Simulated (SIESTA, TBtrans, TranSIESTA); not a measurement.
# 1,9-nonanedithiolate between two C chains: electron transport, part 2 of 3

Which level of theory is enough for the transmission of 1,9-nonanedithiolate between two C chains? The current runs along the third cell vector; the first and last atoms are layers of the leads.

SIESTA 5.4.2, TranSIESTA 5.4.2 and TBtrans 5.4.2; PBE, numerical atomic orbitals (DZP), PseudoDojo norm-conserving files converted to PSML; other levels are named step by step (the session's first sound run).

So far. Step 2 (Bulk run of the lead): SIESTA lists orbital radii in bohr. The longest on the lead's atoms, 5.44 bohr, is 2.88 Å, so two such orbitals overlap up to 5.75 Å; the nearest atoms of layers two apart are 8.96 Å apart. The projectors of the pseudopotentials let the Hamiltonian reach a little farther than the overlap. Step 3 (Self-consistent junction, 0 V, case PBE, DZP): The open region is not held to a fixed charge; it ends 0.077 electron under neutrality, which can shift levels.

### 4. T(E) at 0 V, case PBE, DZP

This step: PBE, numerical atomic orbitals (DZP), PseudoDojo norm-conserving files converted to PSML; open system by non-equilibrium Green functions (TBtrans 5.4.2).

With the Hamiltonian fixed, the transmission follows on an energy grid along the real axis; no further self-consistency is needed.

The input, TBT.fdf:

```
TS.Voltage 0 eV
%block TBT.k
  1 0 0 0.0
  0 1 0 0.0
  0 0 1 0.0
%endblock TBT.k
%block TBT.Contour.line
  from -2.0125 eV to 2.0125 eV
  delta 0.025 eV
  method mid-rule
%endblock TBT.Contour.line
TBT.T.Bulk true
TBT.DOS.Gf true
TBT.T.Eig 3
TBT.Elecs.Eta 0.0001 eV
TBT.DOS.A true
TBT.Current.Orb true
%include DEV.fdf
```

The run is started by

```
$ OMP_NUM_THREADS=1 mpirun -n 4 tbtrans TBT.fdf > dzp.tbt0.out
```

Output:

```text
[set-up: chosen lines alone; mixer, timer, moment and ruler lines and repeats of a warning are left out throughout]
                           *  WELCOME TO TBtrans  *
reinit: Reading from file TBT.fdf
reinit: System Label: DEV
tbt: Number of transport k-points = 1
tbt: Electronic temperature (reference)             =  300.0000 K
tbt: No applied bias
tbt:           >> Electrodes <<
tbt: >> Left
tbt:   Chemical shift                               =    0.000000 eV
tbt:   Electronic temperature                       =  300.000000 K
tbt:   Electrode self-energy imaginary Eta          =  0.1000E-03 eV
tbt: >> Right
tbt:   Chemical shift                               =    0.000000 eV
tbt:   Electronic temperature                       =  300.000000 K
tbt:   Electrode self-energy imaginary Eta          =  0.1000E-03 eV
ts:              >> TBtrans contour <<
 Left principal cell is perfect!
 Right principal cell is perfect!
Region (33): [A]-device
  [ 7 -- 39 ]
  [ 1 -- 6 ]
  [ 7 -- 15 ]
  [ 40 -- 45 ]
  [ 31 -- 39 ]
Region (4): [TRI] device region
tbt: [memory] sum of electrode and sparse: 3.334 MB
tbt: Estimated file size of DEV.TBT.nc: 29.485 MB
[...]
Currents (ensure entire Fermi function window):
Left -> Right, V [V] / I [A]:  0.00000     V /  0.00000     A
Left -> Right, V [V] / P [W]:  0.00000     V /  0.00000     W
```

It took 3.3 s on 4 MPI ranks of Arm Neoverse V2, shared host; peak memory 0.21 GiB.

Numbers from this step:

* transmission at the Fermi level: 3.27e-6
* open channels of the lead: 2.000
* conductance: 3.32e-6 G₀
* thermopower: 19.76 μV/K

One spin. Transmission against energy, zero at the Fermi level:

energy (eV), transmission and a bar:
```
   -2.000    0.00020 ##############################
   -1.900    0.00020 ##############################
   -1.800    0.00019 ############################
   -1.700    0.00018 ###########################
   -1.600    0.00017 #########################
   -1.500    0.00015 #######################
   -1.400    0.00014 #####################
   -1.300    0.00013 ###################
   -1.200    0.00012 ##################
   -1.100    0.00011 ################
   -1.000    0.00010 ##############
   -0.900    0.00009 #############
   -0.800    0.00008 ###########
   -0.700    0.00006 ##########
   -0.600    0.00005 #######
   -0.500    0.00003 #####
   -0.400    0.00002 ###
   -0.300    0.00001 #
   -0.200    0.00001 #
   -0.100    0.00000 
    0.000    0.00000 
    0.100    0.00000 
    0.200    0.00000 
    0.300    0.00000 
    0.400    0.00000 
    0.500    0.00000 
    0.600    0.00000 
    0.700    0.00000 
    0.800    0.00000 
    0.900    0.00000 
    1.000    0.00000 
    1.100    0.00000 
    1.200    0.00000 
    1.300    0.00000 
    1.400    0.00000 
    1.500    0.00000 
    1.600    0.00000 
    1.700    0.00000 
    1.800    0.00000 
    1.900    0.00000 
    2.000    0.00000
```

Mulliken DOS an atom, one spin over height of the atomic layer and energy from the Fermi level.

log10 of the mean of each cell in states/eV. Values, 12 rows by 14 columns:
```
-1.2 -1.1 -2.3 -3.0 -3.3 -3.8 -4.2 -4.5 -3.6 -3.0 -2.8 -1.2 -0.9 -1.1
-1.3 -1.1 -2.3 -3.0 -3.3 -3.9 -4.1 -4.5 -3.6 -3.0 -2.8 -1.2 -0.8 -1.2
-1.3 -1.0 -2.3 -2.9 -3.3 -3.8 -4.1 -4.4 -3.7 -3.0 -2.8 -1.1 -0.8 -1.2
-1.3 -1.0 -2.3 -2.9 -3.2 -3.8 -4.1 -4.3 -3.8 -3.0 -2.7 -1.1 -0.8 -1.2
-1.3 -0.9 -2.3 -2.8 -3.2 -3.7 -4.0 -4.2 -3.9 -2.9 -2.6 -1.0 -0.8 -1.2
-1.2 -0.8 -2.2 -2.6 -3.0 -3.6 -3.8 -4.0 -3.9 -2.9 -2.5 -0.9 -0.7 -1.2
-1.0 -0.5 -2.0 -2.3 -2.8 -3.3 -3.6 -3.9 -3.9 -2.7 -2.4 -0.8 -0.7 -1.2
-1.0 -0.3 -1.9 -2.0 -2.5 -3.0 -3.3 -3.7 -3.8 -2.6 -2.2 -0.7 -0.7 -1.1
-1.3 -0.5 -2.0 -2.2 -2.6 -3.0 -3.3 -3.5 -3.7 -2.5 -2.1 -0.6 -0.7 -1.0
-1.4 -0.7 -2.0 -2.5 -2.7 -3.0 -3.4 -3.4 -3.5 -2.4 -1.9 -0.5 -0.7 -1.0
-1.2 -0.8 -1.9 -2.6 -2.7 -3.0 -3.3 -3.3 -3.3 -2.3 -1.8 -0.5 -0.7 -1.0
-1.0 -0.8 -1.7 -2.5 -2.6 -2.8 -3.1 -3.2 -3.0 -2.3 -1.8 -0.5 -0.7 -1.0
```
Columns: height of the atomic layer (Å) from 8.32 to 23.3 (not evenly spaced); rows upwards: energy from the Fermi level (eV) from -2 to 2.

One spin. The open channels of the lead stays at 2.00 for energy from -2 to 2 eV.

One spin; device region. Density of states, device against energy, zero at the Fermi level; read off at these points:

```csv
energy (eV),"density of states, device (states/eV)"
-2.00,1.18
-1.80,1.15
-1.60,1.12
-1.40,1.11
-1.20,1.13
-1.00,1.21
-0.80,1.41
-0.60,1.71
-0.55,1.74
-0.40,1.59
-0.20,1.19
0.00,0.931
0.20,0.782
0.40,0.692
0.60,0.634
0.80,0.595
1.00,0.568
1.20,0.550
1.40,0.538
1.60,0.531
1.80,0.527
2.00,0.527
```

Eigenchannel transmission against energy, zero at the Fermi level:

```csv
energy (eV),channel 1,channel 2
-2.000,2.0e-4,1.9e-6
-1.900,1.9e-4,1.4e-6
-1.800,1.9e-4,9.7e-7
-1.700,1.8e-4,6.7e-7
-1.600,1.7e-4,4.4e-7
-1.500,1.5e-4,2.7e-7
-1.400,1.4e-4,1.5e-7
-1.300,1.3e-4,6.9e-8
-1.200,1.2e-4,2.0e-8
-1.100,1.1e-4,7.5e-10
-1.000,9.6e-5,7.6e-9
-0.900,8.7e-5,4.1e-8
-0.800,7.6e-5,1.0e-7
-0.700,6.4e-5,2.0e-7
-0.600,4.9e-5,3.4e-7
-0.500,3.3e-5,5.1e-7
-0.400,1.9e-5,7.0e-7
-0.300,1.0e-5,8.7e-7
-0.200,5.6e-6,9.6e-7
-0.100,3.5e-6,9.0e-7
0.000,2.6e-6,7.0e-7
0.100,2.1e-6,4.8e-7
0.200,1.9e-6,3.0e-7
0.300,1.7e-6,1.8e-7
0.400,1.6e-6,9.7e-8
0.500,1.5e-6,4.8e-8
0.600,1.4e-6,1.9e-8
0.700,1.4e-6,5.1e-9
0.800,1.4e-6,2.5e-10
0.900,1.4e-6,9.0e-10
1.000,1.5e-6,4.2e-9
1.100,1.6e-6,8.4e-9
1.200,1.8e-6,1.2e-8
1.300,1.9e-6,1.5e-8
1.400,2.2e-6,1.7e-8
1.500,2.4e-6,1.9e-8
1.600,2.8e-6,1.9e-8
1.700,3.1e-6,1.9e-8
1.800,3.5e-6,1.8e-8
1.900,4.0e-6,1.7e-8
2.000,4.6e-6,1.6e-8
```

The conductance is 3.3e-6 G0. The largest eigenchannels at the Fermi level pass 2.6e-6 and 7.0e-7. The thermopower is positive, since T(E) falls through the Fermi level. By hand: With G0 = 2e²/h = 77.48 µS, G = 3.3e-6 × 77.48 µS = 2.6e-4 µS, a resistance of 3.89 GΩ. Mott's formula S = −(π²k²T/3e) d ln T/dE has the factor 7.33 µV/K × eV at 300 K; T(−0.05 eV) = 3.75e-6 and T(+0.05 eV) = 2.90e-6 give a slope of -2.58 per eV and S ≈ 18.9 µV/K, against 19.8 from the full integral.

### 5. Self-consistent junction, 0 V, case basis DZ

This step: PBE, numerical atomic orbitals (DZ), PseudoDojo norm-conserving files converted to PSML; open system by non-equilibrium Green functions (TranSIESTA 5.4.2).

Changed here: basis DZ. A smaller basis is cheaper as a rule and a larger one more complete; the conductance shows what that is worth. The electrode was run again at this level first.

The input, DEV.fdf:

```
SystemLabel DEV
NumberOfAtoms 45
NumberOfSpecies 3
%block ChemicalSpeciesLabel
  1 6 C
  2 16 S
  3 1 H
%endblock ChemicalSpeciesLabel
LatticeConstant 1.0 Ang
%block LatticeVectors
  15.456661 0.000000 0.000000
  0.000000 10.201234 0.000000
  0.000000 0.000000 31.572557
%endblock LatticeVectors
AtomicCoordinatesFormat Ang
%block AtomicCoordinatesAndAtomicSpecies
  7.728331 5.100617 0.640000 1
  7.728331 5.100617 1.920000 1
  7.728331 5.100617 3.200000 1
  7.728331 5.100617 4.480000 1
  7.728331 5.100617 5.760000 1
  7.728331 5.100617 7.040000 1
  7.728331 5.100617 8.320000 1
  7.728331 5.100617 9.600000 1
  9.183951 6.026540 9.306172 2
  11.424494 5.801762 10.126095 3
  10.484208 4.321972 10.382743 3
  10.453653 5.414120 10.450807 1
  10.149777 5.856136 11.880698 1
  10.110343 6.951234 11.935181 3
  9.167155 5.474854 12.181127 3
  12.206661 5.662979 12.490975 3
  11.225807 4.245053 12.846697 3
  11.220133 5.341884 12.848343 1
  11.023334 6.949557 14.281746 3
  11.046147 5.853158 14.282649 1
  8.904704 5.612205 14.407521 3
  11.935857 5.555402 14.848207 3
  9.811750 4.212728 14.971230 3
  9.792690 5.309165 14.973498 1
  9.618677 5.818617 16.409362 1
  9.647221 6.914831 16.417350 3
  8.617191 5.525058 16.743444 3
  11.665291 5.553261 17.050660 3
  10.630320 4.167377 17.376317 3
  10.662301 5.263570 17.382688 1
  10.504056 6.871771 18.815806 3
  10.486517 5.774558 18.818328 1
  8.319520 5.656874 18.981061 3
  11.357944 5.442100 19.397427 3
  9.166470 4.173971 19.454738 3
  9.209394 5.267278 19.482899 1
  9.144774 5.799238 21.218822 2
  7.728331 5.100617 21.972557 1
  7.728331 5.100617 23.252557 1
  7.728331 5.100617 24.532557 1
  7.728331 5.100617 25.812557 1
  7.728331 5.100617 27.092557 1
  7.728331 5.100617 28.372557 1
  7.728331 5.100617 29.652557 1
  7.728331 5.100617 30.932557 1
%endblock AtomicCoordinatesAndAtomicSpecies
XC.Functional GGA
XC.Authors PBE
PAO.BasisSize DZ
PAO.EnergyShift 0.01 Ry
PAO.SplitNorm 0.15
Mesh.Cutoff 250 Ry
ElectronicTemperature 300 K
Spin non-polarized
MaxSCFIterations 200
SCF.MustConverge true
SCF.DM.Tolerance 0.002
SCF.H.Tolerance 0.03 eV
TS.SCF.DM.Tolerance 0.0001
TS.SCF.H.Tolerance 2.205e-04 Ry
SCF.Mixer.Method Pulay
SCF.Mixer.Weight 0.1
SCF.Mixer.History 10
WriteMullikenPop 1
%block kgrid.MonkhorstPack
  1 0 0 0.0
  0 1 0 0.0
  0 0 5 0.0
%endblock kgrid.MonkhorstPack
%block TS.Elecs
  Left
  Right
%endblock TS.Elecs
%block TS.Elec.Left
  HS ELEC.TSHS
  DM-init bulk
  chemical-potential Left
  semi-inf-direction -A3
  electrode-position 1
  bulk true
  Eta 0.0001 eV
  Out-of-core true
  tbt.Out-of-core false
%endblock TS.Elec.Left
%block TS.Elec.Right
  HS ELEC.TSHS
  DM-init bulk
  chemical-potential Right
  semi-inf-direction +A3
  electrode-position end -1
  bulk true
  Eta 0.0001 eV
  Out-of-core true
  tbt.Out-of-core false
%endblock TS.Elec.Right
%block TS.ChemPots
  Left
  Right
%endblock TS.ChemPots
%block TS.ChemPot.Left
  mu V/2
  contour.eq
    begin
      C-Left
      T-Left
    end
%endblock TS.ChemPot.Left
%block TS.Contour.C-Left
  part circle
  from -40.0 eV + V/2 to -10 kT + V/2
  points 25
  method g-legendre
%endblock TS.Contour.C-Left
%block TS.Contour.T-Left
  part tail
  from prev to inf
  points 10
  method g-fermi
%endblock TS.Contour.T-Left
%block TS.ChemPot.Right
  mu -V/2
  contour.eq
    begin
      C-Right
      T-Right
    end
%endblock TS.ChemPot.Right
%block TS.Contour.C-Right
  part circle
  from -40.0 eV - V/2 to -10 kT - V/2
  points 25
  method g-legendre
%endblock TS.Contour.C-Right
%block TS.Contour.T-Right
  part tail
  from prev to inf
  points 10
  method g-fermi
%endblock TS.Contour.T-Right
TS.Elecs.Neglect.Principal true
TS.Contours.Eq.Pole 2.5 eV
%block TS.Contours.nEq
  neq
%endblock TS.Contours.nEq
%block TS.Contour.nEq.neq
  part line
  from -|V|/2 - 5 kT to |V|/2 + 5 kT
  delta 0.02 eV
  method mid-rule
%endblock TS.Contour.nEq.neq
SaveElectrostaticPotential true
DM.UseSaveDM true
SolutionMethod transiesta
TS.Voltage 0 eV
TS.SCF.dQ.Converge false
TS.Contours.nEq.Eta 0.005 eV
```

The run is started by

```
$ OMP_NUM_THREADS=1 mpirun -n 4 siesta DEV.fdf > dz.scf0.out
```

Output:

```text
[...]
initatomlists: Number of atoms, orbitals, and projectors:     45   252   326
siesta: k-grid: Number of k-points = 3
ts: Voltage                                         =    0.0000 Volts
Attempting to read DM, EDM from TSDE file... Failed...
Attempting to read DM from file... Failed...
InitMesh: MESH = 150 x 100 x 320 = 4800000
[...]
iscf     Eharris(eV)        E_KS(eV)     FreeEng(eV)     dDmax    Ef(eV) dHmax(eV)
[...]
ts-scf:   11    -6186.795231    -6186.888333    -6186.888333  0.002027 -4.478411  0.026281
[...]
ts-q:    80.703    22.558     1.280    22.558     1.406 -0.532E-01
ts-scf:   14    -6186.948596    -6186.949152    -6186.949152  0.000079 -4.478411  0.001970
[...]
SCF Convergence by DM+H criterion
max |DM_out - DM_in|         :     0.0000790807
max |H_out - H_in|      (eV) :     0.0019703117
     Q(TS) - Q(dev)          :    -0.0531773910
SCF cycle converged after 14 iterations
Total charge                  [Q]  :    129.94682
Excess charge                [dQ]  : -5.31774E-02
siesta:         Total =   -4947.728341
siesta:         Fermi =      -4.478411
dhscf: Vacuum level (max, mean) =    0.539379   -0.145283 eV
Job completed
```

Wall time 19 s (4 MPI ranks); peak memory 1.2 GiB.

The open region is not held to a fixed charge; it ends 0.053 electron under neutrality, which can shift levels. The largest force on an atom between the electrode layers and over 3 Å from them is 1.5 eV/Å, so this geometry lies well off its minimum at this level.

### 6. Transmission at zero bias, case basis DZ

This step: PBE, numerical atomic orbitals (DZ), PseudoDojo norm-conserving files converted to PSML; open system by non-equilibrium Green functions (TBtrans 5.4.2).

TBT.fdf is that of step 4.

The run is started by

```
$ OMP_NUM_THREADS=1 mpirun -n 4 tbtrans TBT.fdf > dz.tbt0.out
```

Output:

```text
[set-up: chosen lines alone; mixer, timer, moment and ruler lines and repeats of a warning are left out throughout]
                           *  WELCOME TO TBtrans  *
reinit: Reading from file TBT.fdf
reinit: System Label: DEV
tbt: Number of transport k-points = 1
tbt: Electronic temperature (reference)             =  300.0000 K
tbt: No applied bias
tbt:           >> Electrodes <<
tbt: >> Left
tbt:   Chemical shift                               =    0.000000 eV
tbt:   Electronic temperature                       =  300.000000 K
[...]
tbt:   Electronic temperature                       =  300.000000 K
tbt:   Electrode self-energy imaginary Eta          =  0.1000E-03 eV
ts:              >> TBtrans contour <<
 Left principal cell is perfect!
 Right principal cell is perfect!
Region (33): [A]-device
  [ 7 -- 39 ]
  [ 1 -- 6 ]
  [ 7 -- 15 ]
  [ 40 -- 45 ]
  [ 31 -- 39 ]
Region (4): [TRI] device region
tbt: [memory] sum of electrode and sparse: 0.990 MB
tbt: Estimated file size of DEV.TBT.nc: 8.184 MB
[...]
Currents (ensure entire Fermi function window):
Left -> Right, V [V] / I [A]:  0.00000     V /  0.00000     A
Left -> Right, V [V] / P [W]:  0.00000     V /  0.00000     W
```

It took 1.3 s on 4 MPI ranks; peak memory 0.22 GiB.

One spin. Transmission against energy, zero at the Fermi level:

energy (eV), log10 transmission and a bar from the least value:
```
   -2.000       -4.1 ##############################
   -1.900       -4.1 ##############################
   -1.800       -4.1 ##############################
   -1.700       -4.2 ##############################
   -1.600       -4.2 #############################
   -1.500       -4.2 #############################
   -1.400       -4.2 #############################
   -1.300       -4.3 ############################
   -1.200       -4.3 ############################
   -1.100       -4.3 ############################
   -1.000       -4.3 ###########################
   -0.900       -4.3 ###########################
   -0.800       -4.3 ###########################
   -0.700       -4.3 ###########################
   -0.600       -4.3 ############################
   -0.575       -4.3 ############################
   -0.500       -4.3 ###########################
   -0.400       -4.6 ########################
   -0.300       -5.0 ###################
   -0.200       -5.3 ##############
   -0.100       -5.6 ###########
    0.000       -5.9 ########
    0.100       -6.0 ######
    0.200       -6.1 ####
    0.300       -6.2 ###
    0.400       -6.3 ##
    0.500       -6.4 #
    0.600       -6.5 
    0.700       -6.5 
    0.800       -6.5 
    0.900       -6.5 
    1.000       -6.4 #
    1.100       -6.4 ##
    1.200       -6.3 ##
    1.300       -6.2 ###
    1.400       -6.2 ####
    1.500       -6.1 #####
    1.600       -6.0 ######
    1.700       -6.0 ######
    1.800       -5.9 #######
    1.900       -5.9 ########
    2.000       -5.8 ########
```

The conductance is 1.4e-6 G0, 0.43 times that of the case PBE, DZP. The largest eigenchannels at the Fermi level pass 1.2e-6 and 2.1e-7. The thermopower is positive, since T(E) falls through the Fermi level.

### 7. The junction at zero bias, case periodic cell

This step: PBE, numerical atomic orbitals (DZP), PseudoDojo norm-conserving files converted to PSML; periodic run of the junction (SIESTA 5.4.2).

Changed here: periodic cell. A periodic run needs no contour and no self-energies in its cycle; at zero bias it agrees with the open one where the leads screen well.

Changes to DEV.fdf since step 5:

```diff
@@ -64,3 +64,3 @@
 XC.Authors PBE
-PAO.BasisSize DZ
+PAO.BasisSize DZP
 PAO.EnergyShift 0.01 Ry
@@ -72,6 +72,4 @@
 SCF.MustConverge true
-SCF.DM.Tolerance 0.002
-SCF.H.Tolerance 0.03 eV
-TS.SCF.DM.Tolerance 0.0001
-TS.SCF.H.Tolerance 2.205e-04 Ry
+SCF.DM.Tolerance 0.0001
+SCF.H.Tolerance 0.001 eV
 SCF.Mixer.Method Pulay
@@ -168,5 +166,3 @@
 DM.UseSaveDM true
-SolutionMethod transiesta
-TS.Voltage 0 eV
-TS.SCF.dQ.Converge false
-TS.Contours.nEq.Eta 0.005 eV
+SolutionMethod diagon
+TS.HS.Save true
```

The run is started by

```
$ OMP_NUM_THREADS=1 mpirun -n 4 siesta DEV.fdf > periodic.scf0.out
```

Output:

```text
[...]
initatomlists: Number of atoms, orbitals, and projectors:     45   441   326
siesta: k-grid: Number of k-points = 3
Attempting to read DM from file... Failed...
InitMesh: MESH = 150 x 100 x 320 = 4800000
[...]
iscf     Eharris(eV)        E_KS(eV)     FreeEng(eV)     dDmax    Ef(eV) dHmax(eV)
[...]
scf:   14    -4954.774353    -4954.774344    -4954.778101  0.000235 -4.410124  0.003226
   scf:   15    -4954.774347    -4954.774345    -4954.778106  0.000120 -4.410022  0.002536
   scf:   16    -4954.774346    -4954.774346    -4954.778111  0.000244 -4.409901  0.000926
   scf:   17    -4954.774345    -4954.774346    -4954.778111  0.000031 -4.409922  0.000656
[...]
SCF Convergence by DM+H criterion
max |DM_out - DM_in|         :     0.0000307058
max |H_out - H_in|      (eV) :     0.0006564717
SCF cycle converged after 17 iterations
siesta:         Total =   -4954.774346
siesta:         Fermi =      -4.409922
dhscf: Vacuum level (max, mean) =    0.401562   -0.058027 eV
Job completed
```

It took 22 s on 4 MPI ranks; peak memory 1.3 GiB.

Counted from each run's Fermi level, the end layer's on-site energies lie 0.080 eV from those of the bulk electrode, a step that scatters a little. The largest force on an atom between the electrode layers is 5.1 eV/Å, so this geometry lies far from its minimum at this level.

### 8. T(E) at 0 V, case periodic cell

This step: PBE, numerical atomic orbitals (DZP), PseudoDojo norm-conserving files converted to PSML; Hamiltonian of the periodic cell between leads' self-energies (TBtrans 5.4.2).

Changes to TBT.fdf since step 6:

```diff
@@ -1,2 +1,3 @@
 TS.Voltage 0 eV
+TBT.HS DEV.TSHS
 %block TBT.k
```

The run is started by

```
$ OMP_NUM_THREADS=1 mpirun -n 4 tbtrans TBT.fdf > periodic.tbt0.out
```

Output:

```text
[set-up: chosen lines alone; mixer, timer, moment and ruler lines and repeats of a warning are left out throughout]
                           *  WELCOME TO TBtrans  *
reinit: Reading from file TBT.fdf
reinit: System Label: DEV
tbt: Number of transport k-points = 1
tbt: Electronic temperature (reference)             =  300.0000 K
tbt: No applied bias
tbt:           >> Electrodes <<
tbt: >> Left
tbt:   Chemical shift                               =    0.000000 eV
tbt:   Electronic temperature                       =  300.000000 K
[...]
tbt:   Electronic temperature                       =  300.000000 K
tbt:   Electrode self-energy imaginary Eta          =  0.1000E-03 eV
ts:              >> TBtrans contour <<
 Left principal cell is perfect!
 Right principal cell is perfect!
Region (33): [A]-device
  [ 7 -- 39 ]
  [ 1 -- 6 ]
  [ 7 -- 15 ]
  [ 40 -- 45 ]
  [ 31 -- 39 ]
Region (4): [TRI] device region
tbt: [memory] sum of electrode and sparse: 3.334 MB
tbt: Estimated file size of DEV.TBT.nc: 29.485 MB
[...]
Currents (ensure entire Fermi function window):
Left -> Right, V [V] / I [A]:  0.00000     V /  0.00000     A
Left -> Right, V [V] / P [W]:  0.00000     V /  0.00000     W
```

Run time: 3.3 s. Hardware: 4 MPI ranks; peak memory 0.22 GiB.

One spin. The transmission by energy, zero at the Fermi level:

energy (eV), transmission and a bar:
```
   -2.000    0.00018 ##############################
   -1.900    0.00017 #############################
   -1.800    0.00016 ############################
   -1.700    0.00015 ##########################
   -1.600    0.00014 ########################
   -1.500    0.00013 #######################
   -1.400    0.00012 #####################
   -1.300    0.00011 ###################
   -1.200    0.00011 ##################
   -1.100    0.00010 ################
   -1.000    0.00009 ###############
   -0.900    0.00008 #############
   -0.800    0.00007 ############
   -0.700    0.00006 ##########
   -0.600    0.00004 #######
   -0.500    0.00002 ####
   -0.400    0.00001 ##
   -0.300    0.00001 #
   -0.200    0.00000 
   -0.100    0.00000 
    0.000    0.00000 
    0.100    0.00000 
    0.200    0.00000 
    0.300    0.00000 
    0.400    0.00000 
    0.500    0.00000 
    0.600    0.00000 
    0.700    0.00000 
    0.800    0.00000 
    0.900    0.00000 
    1.000    0.00000 
    1.100    0.00000 
    1.200    0.00000 
    1.300    0.00000 
    1.400    0.00000 
    1.500    0.00000 
    1.600    0.00000 
    1.700    0.00000 
    1.800    0.00000 
    1.900    0.00000 
    2.000    0.00000 #
```

The conductance is 2.6e-6 G0, 21 % under that of the case PBE, DZP. The largest eigenchannels at the Fermi level pass 2.1e-6 and 5.0e-7. The thermopower is positive, since T(E) falls through the Fermi level.

[end of part 2 of 3]

[Logs are printed without paths, hosts, clocks, repeated set-up lines and the standing remarks that a program may print on its own settings, such as how far it seeks lower states.]

[Hosts, paths, dates, database ids (printed as entryN), source tags and the programs' standing remarks are cut or masked in the printed files.]

[The hand estimate by Mott's formula is printed only where it lies within 25 % of the full integral.]
